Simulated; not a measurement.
## Deformation potentials of SnO2 (I4/m) by GW

Wanted: gap changes of SnO2 (I4/m) under several strains (per length; ions relaxed at each).

Main program and level: unnamed code; a semilocal functional, HSE06 and G0W0, plane waves, PAW.

### 1. The starting structure

It takes space group I4/m (No. 87, tetragonal). Conventional cell: a = 10.747 Å, b = 10.747 Å, c = 3.232 Å, α = 90.00°, β = 90.00°, γ = 90.00°. Sn has 6 O at 2.06 to 2.14 Å nearest. O has 3 Sn at 2.06 to 2.11 Å nearest. Nearest to O lie 3 Sn at 2.11 to 2.14 Å. Farther neighbours and most contacts between anions are not listed.

As a file:

```cif
data_structure
_symmetry_space_group_name_H-M 'P 1'
_symmetry_Int_Tables_number 1
_cell_length_a 7.7690
_cell_length_b 7.7690
_cell_length_c 7.7690
_cell_angle_alpha 92.480
_cell_angle_beta 92.480
_cell_angle_gamma 155.985
_cell_volume 186.66
loop_
_atom_site_label
_atom_site_type_symbol
_atom_site_fract_x
_atom_site_fract_y
_atom_site_fract_z
_atom_site_occupancy
Sn1 Sn 0.35108 0.16893 0.52001 1
Sn2 Sn 0.83107 0.35108 0.18214 1
Sn3 Sn 0.16893 0.64892 0.81786 1
Sn4 Sn 0.64892 0.83107 0.47999 1
O5 O 0.16104 0.45704 0.61808 1
O6 O 0.54296 0.16104 0.70400 1
O7 O 0.45704 0.83896 0.29600 1
O8 O 0.83896 0.54296 0.38192 1
O9 O 0.84507 0.79440 0.63947 1
O10 O 0.20560 0.84507 0.05067 1
O11 O 0.15493 0.20560 0.36053 1
O12 O 0.79440 0.15493 0.94933 1
```

The start is the Materials Project's (PBE, PBE+U or r2SCAN) relaxed structure. This is not the form that SnO2 usually takes at ambient conditions.

### 2. Unstrained: relaxing the ions

A relaxation at this level of theory: leftover forces would pass straight into the levels.

This step: DFT, LDA, plane waves, PAW; PAW set soft_1.

input.yaml reads:

```yaml
crystal:
  lattice:
    - [-5.37331, 5.37331, 1.616233]
    - [5.37331, -5.37331, 1.616233]
    - [5.37331, 5.37331, -1.616233]
  atoms:
    - { symbol: Sn, position: [0.3510765, 0.1689325, 0.520009] }
    - { symbol: Sn, position: [0.8310675, 0.3510765, 0.182144] }
    - { symbol: Sn, position: [0.1689325, 0.6489235, 0.817856] }
    - { symbol: Sn, position: [0.6489235, 0.8310675, 0.479991] }
    - { symbol: O, position: [0.1610445, 0.4570395, 0.618084] }
    - { symbol: O, position: [0.5429605, 0.1610445, 0.704005] }
    - { symbol: O, position: [0.4570395, 0.8389555, 0.295995] }
    - { symbol: O, position: [0.8389555, 0.5429605, 0.381916] }
    - { symbol: O, position: [0.8450715, 0.7943985, 0.63947] }
    - { symbol: O, position: [0.2056015, 0.8450715, 0.050673] }
    - { symbol: O, position: [0.1549285, 0.2056015, 0.36053] }
    - { symbol: O, position: [0.7943985, 0.1549285, 0.949327] }
kpoints:
  mp_grid: { grid: [6, 6, 6] }
hamiltonian:
  xc: lda
  pseudopotentials: { kind: paw, paw: { folder: soft_1 }, xc_functional: pbe }
scf:
  occupations: { method: fermi_dirac, width: 0.02 }
relax:
  f_tol: 0.02
  max_steps: 60
output:
  write_density: true
  write_potential: true
  elf: true
  volumetric_format: npy
```

Started as:

```sh
dft run input.yaml --threads 2 --pin off --max-ram 92160MiB --backend cuda --events-out ev --progress --plain --runs-dir out --devices 1 --max-vram 13GiB
```

Numbers of over 12 decimals in the logs are rounded to 6 here.

The program printed:

```text
basis.fft_grid_basis auto: the FFT boxes are laid along the combinations [[1, 1, 0], [0, 1, 0], [0, 0, 1]] of the cell's own vectors, 3.232, 7.769 and 7.769 Å long. The dense box has 24×54×54 points. Along the cell's own vectors, as sized, it would have 54×54×54, 2.25 times as many. Of the 8 symmetry operations that the crystal satisfies within crystal.symmetry.tolerance (time reversal apart; of a slab, those that ke [...]
GPUs: using 1 of 1 available (devices: 1).
Engine: dft, x86_64-unknown-linux-gnu
Pseudopotentials: kind: paw
Pseudopotential: Sn, paw, valence charge 14, recommended cutoff 420 eV (normal), soft_1/Sn.paw
Pseudopotential: O, paw, valence charge 6, recommended cutoff 420 eV (normal), soft_1/O.paw
Functional definition: SPW92
  exchange = slater_x
  correlation = pw_c
device memory: the entry about to start is reckoned to put 2.7 GiB on a device that reports 33.7 GiB free (of which the cap on the GPU budget leaves the run 13.0 GiB)
GPU FFT provider: cuFFT
GPU libraries: cuBLAS 13.8.2, cuFFT 12.4.0, cuSOLVER 12.3.4
Crystal: 12 atoms, lattice volume = 186.658 Å³
Basis set: ecut = 420 eV, 3645 PW (Γ), FFT grids on a1+a2, a2, a3
Bands: 64, of which v1, the nominal top of the filled ones, is band 52 counted from 1 (51 counted from 0)
Symmetry: 8 space group operations
Space group: I4/m (ITA 87), of the structure as read, at distance tolerance 5.7e-5 Å
k-points: 36 of 216
Non-local potential: Sn, projectors of the file, l = 0: 2, l = 1: 2, l = 2: 2, l = 3: 1
Non-local potential: O, projectors of the file, l = 0: 2, l = 1: 2, l = 2: 1
PAW form: soft (Blöchl's): semilocal exchange-correlation on the pseudo side does not see the compensation charge
PAW frozen core: Sn, regenerated for the run's functional, and the local potential with it (the file was generated under x = pbe(κ = 0.804, μ = 0.219515), c = pbe(β = 0.066725))
PAW frozen core: O, regenerated for the run's functional, and the local potential with it (the file was generated under x = pbe(κ = 0.804, μ = 0.219515), c = pbe(β = 0.066725))
PAW one-centre angular grid: Sn, 590 points (default); XC on 64 Gauss nodes
PAW one-centre angular grid: O, 110 points (default); XC on 64 Gauss nodes
Initial density: superposition of atomic densities (chi_scale 0.1, normalization cell, long waves kept (reshape's long-wave potential 0.27 eV rms))
Initial wavefunctions: pseudopotential atomic-orbital guess
GPU buffer pool allocated for 69984 grid points (all kernels)
GPU transforms: local potential and band sums: pruned to the plane-wave sphere, on 24×54×54
Functional: x = slater, c = lda
SCF iter   1: F=—  HF=-27960.682213 eV  |F-HF|=—  |Δ(HF+E_count)|=         —  Δρ=5.47e-2  dr2=4.17e0  ethr=3.10e-3  ⟨swp⟩=6.4  Hψ=9481  notcnv=0  defer=22
[...]
NSCF: frozen V_eff on 36 k-points
[...]
SCF converged after 5 iterations
Free energy (F): -27959.617191 eV
Harris-Foulkes:  -27959.617191 eV  (|F-HF|=6.19e-9)
Internal energy: -27959.617191 eV  (E = F + TS)
E sigma→0 (E₀):  -27959.617191 eV
Fermi energy:    5.691002 eV
--- Per-component energies (eV) ---
  E_band       = -666.912980
  E_kinetic    = 2022.993233
  E_local      = -11304.619524  (includes V_loc(G=0)·N_el)
  E_nonlocal   = 1034.109750
  E_hartree    = 5150.648219
  E_xc         = -1057.206013
  E_vxc        = -1042.564621  (∫ρ·V_xc dr)
  E_paw        = -18131.064887  (= ΣΔE_a)
  E_vpaw       = -1678.132300  (= ΣTr[D̂ρ^β])
  E_aug_tail   = 0.007736  (compensation charges beyond the density's cutoff)
  E_ewald      = -5676.960640
  E_core_change = 2.474936  (= ΣΔE_core)
  E_smearing   = -0.000000  (= −TS)
  E_closure    = -0.000000  (closes the sum)
  Σ components = -27959.617191   (vs F -27959.617191, Δ=0.00e0)
--- Forces (eV/Å), atoms counted from 1 ---
  atom   1  Sn    -0.00396527    -0.00210885     0.00000000
  atom   2  Sn    -0.00210885     0.00396527     0.00000000
  atom   3  Sn     0.00210885    -0.00396527     0.00000000
  atom   4  Sn     0.00396527     0.00210885    -0.00000000
  atom   5  O     -0.00035602    -0.00202285     0.00000000
  atom   6  O     -0.00202285     0.00035602     0.00000000
  atom   7  O      0.00202285    -0.00035602     0.00000000
  atom   8  O      0.00035602     0.00202285    -0.00000000
  atom   9  O      0.00332091    -0.00028847     0.00000000
  atom  10  O     -0.00028847    -0.00332091     0.00000000
  atom  11  O     -0.00332091     0.00028847     0.00000000
  atom  12  O      0.00028847     0.00332091     0.00000000
  max |Σ_I F_I| component: 1.73e-18 eV/Å
--- Band table (eV; the first three rows and the last of 36) ---
  k-point 0: bands = [... 48 lower, 4.2863, 4.5704, 4.5908, 4.5908, 6.4859, 9.4656, 9.4656, 9.8542, ... 8 higher]
  k-point 1: bands = [... 48 lower, 4.2800, 4.4474, 4.5909, 4.6990, 6.6945, 9.1761, 9.5117, 10.0097, ... 8 higher]
  k-point 2: bands = [... 48 lower, 4.2611, 4.3288, 4.5929, 4.7748, 7.1708, 8.6777, 9.6066, 10.1525, ... 8 higher]
  k-point 35: bands = [... 48 lower, 4.2379, 4.2379, 4.6301, 4.8483, 8.4629, 8.4629, 8.7257, 10.1991, ... 8 higher]
--- Relaxed structure (5 steps of the walk, 5 accepted, 0 SCFs on fresh bases) ---
  F+E_penalty+E_count = -27959.61719102 eV   max|allowed force component| = 3.965e-3 eV/Å
  atoms:
    - { symbol: Sn, position: [0.348228, 0.163863, 0.512091] }
    - { symbol: Sn, position: [0.836137, 0.348228, 0.184364] }
    - { symbol: Sn, position: [0.163863, 0.651772, 0.815636] }
    - { symbol: Sn, position: [0.651772, 0.836137, 0.487909] }
    - { symbol: O, position: [0.160058, 0.460279, 0.620337] }
    - { symbol: O, position: [0.539721, 0.160058, 0.699778] }
    - { symbol: O, position: [0.460279, 0.839942, 0.300222] }
    - { symbol: O, position: [0.839942, 0.539721, 0.379663] }
    - { symbol: O, position: [0.841741, 0.785212, 0.626953] }
    - { symbol: O, position: [0.214788, 0.841741, 0.056529] }
    - { symbol: O, position: [0.158259, 0.214788, 0.373047] }
    - { symbol: O, position: [0.785212, 0.158259, 0.943471] }
```

The job ended after 39 s (1 × NVIDIA H100 80GB HBM3 (shared by 6 runs) with 2 threads of AMD EPYC 7R13 (Zen 3), shared host; peak memory 1.1 GiB; 69 s of CPU time).

Relaxation path:

```
step  energy less that of the first step (eV)  largest force component (eV/Å)
   1                                   0.0000                          0.7036
   2                                  -0.1308                          0.4620
   3                                  -0.1719                          0.1458
   4                                  -0.1766                          0.0215
   5                                  -0.1769                          0.0040
```

Forces are held to the 8 operations that the run works with; a distortion that breaks them can't arise in this run.

The atoms that moved most (Å):

```csv
atom,dx,dy,dz,length
O12,0.036,-0.099,0.000,0.105
O10,-0.036,0.099,0.000,0.105
O9,-0.099,-0.036,0.000,0.105
O11,0.099,0.036,0.000,0.105
Sn1,-0.054,-0.031,0.000,0.062
Sn4,0.054,0.031,0.000,0.062
Sn2,-0.031,0.054,0.000,0.062
Sn3,0.031,-0.054,0.000,0.062
```

### 3. Unstrained: relaxing the ions

input.yaml, the sections that differ from step 2:

```yaml
crystal:
  lattice:
    - [-5.37331, 5.37331, 1.616233]
    - [5.37331, -5.37331, 1.616233]
    - [5.37331, 5.37331, -1.616233]
  atoms:
    - { symbol: Sn, position: [0.3482276756, 0.1638634948, 0.5120911704] }
    - { symbol: Sn, position: [0.8361365052, 0.3482276756, 0.1843641807] }
    - { symbol: Sn, position: [0.1638634948, 0.6517723244, 0.8156358193] }
    - { symbol: Sn, position: [0.6517723244, 0.8361365052, 0.4879088296] }
    - { symbol: O, position: [0.1600576845, 0.4602794889, 0.6203371734] }
    - { symbol: O, position: [0.5397205111, 0.1600576845, 0.6997781955] }
    - { symbol: O, position: [0.4602794889, 0.8399423155, 0.3002218045] }
    - { symbol: O, position: [0.8399423155, 0.5397205111, 0.3796628266] }
    - { symbol: O, position: [0.8417413048, 0.7852120737, 0.6269533785] }
    - { symbol: O, position: [0.2147879263, 0.8417413048, 0.0565292311] }
    - { symbol: O, position: [0.1582586952, 0.2147879263, 0.3730466215] }
    - { symbol: O, position: [0.7852120737, 0.1582586952, 0.9434707689] }
relax:
  f_tol: 0.01
# kpoints, hamiltonian, scf, output: as in step 2
```

The program printed:

```text
[...]
GPUs: using 1 of 1 available (devices: 1).
[...]
GPU FFT provider: cuFFT
GPU libraries: cuBLAS 13.8.2, cuFFT 12.4.0, cuSOLVER 12.3.4
Crystal: 12 atoms, lattice volume = 186.658 Å³
Basis set: ecut = 420 eV, 3645 PW (Γ), FFT grids on a1+a2, a2, a3
Bands: 64, of which v1, the nominal top of the filled ones, is band 52 counted from 1 (51 counted from 0)
Symmetry: 8 space group operations
[...]
k-points: 36 of 216
[...]
GPU buffer pool allocated for 69984 grid points (all kernels)
[...]
SCF iter   1: F=—  HF=-27961.044328 eV  |F-HF|=—  |Δ(HF+E_count)|=         —  Δρ=5.68e-2  dr2=4.81e0  ethr=3.10e-3  ⟨swp⟩=6.3  Hψ=9235  notcnv=0  defer=21
[...]
SCF iter   9: F=-27959.617190 eV  HF=-27959.617190 eV  |F-HF|=2.60e-7  |Δ(HF+E_count)|=   2.30e-6  Δρ=3.61e-5  dr2=2.47e-6  ethr=2.40e-9  ⟨swp⟩=13.2  Hψ=27262  notcnv=0
SCF 1 converged in 9 iterations: F = -27959.617190 eV  dr2 = 2.47e-6
[...]
relax step   1: F+E_penalty+E_count = -27959.61718951 eV  Δ(F+E_penalty+E_count) = +0.000e0 eV  max|allowed force component| = 4.088e-3 eV/Å  Δτ_max = 0.0000 Å  (9 SCF iters, dr2 threshold 2.50e-6 eV, accepted)
[...]
GPU FFT provider: cuFFT
GPU libraries: cuBLAS 13.8.2, cuFFT 12.4.0, cuSOLVER 12.3.4
[...]
GPU buffer pool allocated for 69984 grid points (all kernels)
[...]
SCF 2 converged in 4 iterations: F = -27959.617191 eV  dr2 = 7.14e-9
[...]
relax step   2: F+E_penalty+E_count = -27959.61719103 eV  Δ(F+E_penalty+E_count) = -1.518e-6 eV  max|allowed force component| = 3.923e-3 eV/Å  Δτ_max = 0.0000 Å  (4 SCF iters, accepted)
[...]
NSCF: frozen V_eff on 36 k-points
[...]
SCF converged after 4 iterations
Free energy (F): -27959.617191 eV
[...]
Internal energy: -27959.617191 eV  (E = F + TS)
E sigma→0 (E₀):  -27959.617191 eV
Fermi energy:    5.691001 eV
[...]
--- Forces (eV/Å), atoms counted from 1 ---
  atom   1  Sn    -0.00392343    -0.00214263    -0.00000000
  atom   2  Sn    -0.00214263     0.00392343     0.00000000
  atom   3  Sn     0.00214263    -0.00392343     0.00000000
  atom   4  Sn     0.00392343     0.00214263    -0.00000000
  atom   5  O     -0.00035016    -0.00200123     0.00000000
  atom   6  O     -0.00200123     0.00035016     0.00000000
  atom   7  O      0.00200123    -0.00035016     0.00000000
  atom   8  O      0.00035016     0.00200123    -0.00000000
  atom   9  O      0.00333836    -0.00025950     0.00000000
  atom  10  O     -0.00025950    -0.00333836     0.00000000
  atom  11  O     -0.00333836     0.00025950     0.00000000
  atom  12  O      0.00025950     0.00333836     0.00000000
  max |Σ_I F_I| component: 9.76e-19 eV/Å
--- Band table (eV; the first three rows and the last of 36) ---
  k-point 0: bands = [... 48 lower, 4.2863, 4.5704, 4.5908, 4.5908, 6.4859, 9.4656, 9.4656, 9.8542, ... 8 higher]
  k-point 1: bands = [... 48 lower, 4.2800, 4.4474, 4.5909, 4.6990, 6.6945, 9.1761, 9.5117, 10.0097, ... 8 higher]
  k-point 2: bands = [... 48 lower, 4.2612, 4.3288, 4.5930, 4.7748, 7.1708, 8.6776, 9.6066, 10.1525, ... 8 higher]
  k-point 35: bands = [... 48 lower, 4.2379, 4.2379, 4.6301, 4.8483, 8.4629, 8.4629, 8.7257, 10.1991, ... 8 higher]
--- Relaxed structure (2 steps of the walk, 2 accepted, 0 SCFs on fresh bases) ---
  F+E_penalty+E_count = -27959.61719103 eV   max|allowed force component| = 3.923e-3 eV/Å
  atoms:
    - { symbol: Sn, position: [0.348228, 0.163863, 0.5120911704] }
    - { symbol: Sn, position: [0.836136505175, 0.348228, 0.184364] }
    - { symbol: Sn, position: [0.163863, 0.651772, 0.815636] }
    - { symbol: Sn, position: [0.651772, 0.836137, 0.487909] }
    - { symbol: O, position: [0.160057684475, 0.460279, 0.6203371734] }
    - { symbol: O, position: [0.539721, 0.160058, 0.69977819555] }
    - { symbol: O, position: [0.460279, 0.839942315525, 0.30022180445] }
    - { symbol: O, position: [0.839942315525, 0.539720511075, 0.379663] }
    - { symbol: O, position: [0.8417413048, 0.785212, 0.6269533785] }
    - { symbol: O, position: [0.214788, 0.8417413048, 0.056529] }
    - { symbol: O, position: [0.1582586952, 0.214788, 0.3730466215] }
    - { symbol: O, position: [0.785212, 0.158259, 0.943471] }
```

Wall time 20 s (1 × NVIDIA H100 80GB HBM3 (shared by 6 runs) with 2 threads); peak memory 1.1 GiB.

No atom moved by 0.005 Å in the relaxation.

### 4. Unstrained: LDA

input.yaml reads:

```yaml
crystal:
  lattice:
    - [-5.37331, 5.37331, 1.616233]
    - [5.37331, -5.37331, 1.616233]
    - [5.37331, 5.37331, -1.616233]
  atoms:
    - { symbol: Sn, position: [0.3482276756, 0.1638634948, 0.5120911704] }
    - { symbol: Sn, position: [0.8361365052, 0.3482276756, 0.1843641808] }
    - { symbol: Sn, position: [0.1638634948, 0.6517723244, 0.8156358192] }
    - { symbol: Sn, position: [0.6517723244, 0.8361365052, 0.4879088296] }
    - { symbol: O, position: [0.1600576845, 0.4602794889, 0.6203371734] }
    - { symbol: O, position: [0.5397205111, 0.1600576845, 0.6997781956] }
    - { symbol: O, position: [0.4602794889, 0.8399423155, 0.3002218044] }
    - { symbol: O, position: [0.8399423155, 0.5397205111, 0.3796628266] }
    - { symbol: O, position: [0.8417413048, 0.7852120737, 0.6269533785] }
    - { symbol: O, position: [0.2147879263, 0.8417413048, 0.0565292311] }
    - { symbol: O, position: [0.1582586952, 0.2147879263, 0.3730466215] }
    - { symbol: O, position: [0.7852120737, 0.1582586952, 0.9434707689] }
kpoints:
  mp_grid: { grid: [8, 8, 8] }
  band_path:
    path:
      - [0.0, 0.0, 0.0]
      - [-0.5, 0.5, 0.0]
      - [-0.5, 0.5, 0.5]
      - [-0.27261852, -0.27261852, 0.27261852]
      - [-0.72738148, 0.27261852, 0.72738148]
      - [-0.75, 0.25, 0.25]
      - [-0.5, 0.0, 0.5]
      - [-0.522738148, 0.477261852, 0.522738148]
      - [-0.05, 0.05, 0.0]
    npoints: 1
hamiltonian:
  xc: lda
  pseudopotentials: { kind: paw, paw: { folder: soft_1 }, xc_functional: pbe }
scf:
  occupations: { method: fermi_dirac, width: 0.02 }
  n_extra_bands: 8
output:
  eigenvalues: true
  forces: true
  stress: true
  write_density: true
  write_potential: true
  elf: true
  volumetric_format: npy
```

The program printed:

```text
[...]
GPUs: using 1 of 1 available (devices: 1).
[...]
GPU FFT provider: cuFFT
GPU libraries: cuBLAS 13.8.2, cuFFT 12.4.0, cuSOLVER 12.3.4
Crystal: 12 atoms, lattice volume = 186.658 Å³
Basis set: ecut = 420 eV, 3645 PW (Γ), FFT grids on a1+a2, a2, a3
Bands: 60, of which v1, the nominal top of the filled ones, is band 52 counted from 1 (51 counted from 0)
Symmetry: 8 space group operations
[...]
k-points: 78 of 512
[...]
GPU buffer pool allocated for 69984 grid points (all kernels)
[...]
SCF iter   1: F=—  HF=-27961.043791 eV  |F-HF|=—  |Δ(HF+E_count)|=         —  Δρ=5.68e-2  dr2=4.81e0  ethr=3.10e-3  ⟨swp⟩=6.7  Hψ=18286  notcnv=0
[...]
SCF iter  10: F=-27959.617906 eV  HF=-27959.617906 eV  |F-HF|=6.55e-8  |Δ(HF+E_count)|=   1.09e-6  Δρ=3.85e-6  dr2=3.16e-8  ethr=9.62e-11  ⟨swp⟩=23.2  Hψ=57914  notcnv=0
SCF 1 converged in 10 iterations: F = -27959.617906 eV  dr2 = 3.16e-8
[...]
SCF converged after 10 iterations
Free energy (F): -27959.617906 eV
[...]
Internal energy: -27959.617906 eV  (E = F + TS)
E sigma→0 (E₀):  -27959.617906 eV
Fermi energy:    5.700207 eV
[...]
--- Forces (eV/Å), atoms counted from 1 ---
  atom   1  Sn    -0.00362264    -0.00251974     0.00000000
  atom   2  Sn    -0.00251974     0.00362264     0.00000000
  atom   3  Sn     0.00251974    -0.00362264     0.00000000
  atom   4  Sn     0.00362264     0.00251974     0.00000000
  atom   5  O     -0.00043904    -0.00207934    -0.00000000
  atom   6  O     -0.00207934     0.00043904     0.00000000
  atom   7  O      0.00207934    -0.00043904     0.00000000
  atom   8  O      0.00043904     0.00207934     0.00000000
  atom   9  O      0.00322777    -0.00035927     0.00000000
  atom  10  O     -0.00035927    -0.00322777     0.00000000
  atom  11  O     -0.00322777     0.00035927     0.00000000
  atom  12  O      0.00035927     0.00322777    -0.00000000
  max |Σ_I F_I| component: 4.34e-19 eV/Å
--- Stress (GPa, compression-positive) ---
       -4.302079       0.000000       0.000000
       -0.000000      -4.302079      -0.000000
        0.000000      -0.000000      -7.074428
  P = ⅓ Tr σ = -5.2262 GPa (-52.262 kbar)
--- Band table (eV; the first three rows and the last of 78) ---
  k-point 0: bands = [... 48 lower, 4.2861, 4.5702, 4.5907, 4.5907, 6.4858, 9.4655, 9.4655, 9.8541, ... 4 higher]
  k-point 1: bands = [... 48 lower, 4.2825, 4.4800, 4.5906, 4.6726, 6.6071, 9.2826, 9.4924, 9.9607, ... 4 higher]
  k-point 2: bands = [... 48 lower, 4.2719, 4.3845, 4.5916, 4.7430, 6.9161, 8.9348, 9.5585, 10.0933, ... 4 higher]
  k-point 77: bands = [... 48 lower, 4.2377, 4.2377, 4.6301, 4.8482, 8.4628, 8.4628, 8.7256, 10.1990, ... 4 higher]
```

It took 32 s on 1 × NVIDIA H100 80GB HBM3 (shared by 6 runs) with 2 threads; peak memory 1.2 GiB; 46 s of CPU time.

This step gave:

```
pressure             : -5.226 GPa
gap                  : 1.637 eV
valence top at       : k = (-0.523, 0.477, 0.523)
conduction bottom at : Γ
least direct gap     : 1.886 eV
```

The gap is indirect, with the least direct gap 0.25 eV higher. The pressure of -5 GPa says that this functional would shrink the cell; it is kept.

(Continued in part 2 of 5.)

[Paths, hosts, dates, memory and timing lines, banners, echoed tables and standing remarks are left out of the program output.]

[Logs are printed without paths, hosts, clocks, repeated set-up lines and the standing remarks that a program may print on its own settings, such as how far it seeks lower states.]

[Runs of the session that timed out or met a known fault of the program may be left out.]

[Cells called generated may have been cut or substituted from an entry of the Crystallography Open Database or the Materials Project.]

[Hosts, paths, dates, database ids (printed as entryN), source tags and the programs' standing remarks are cut or masked in the printed files.]
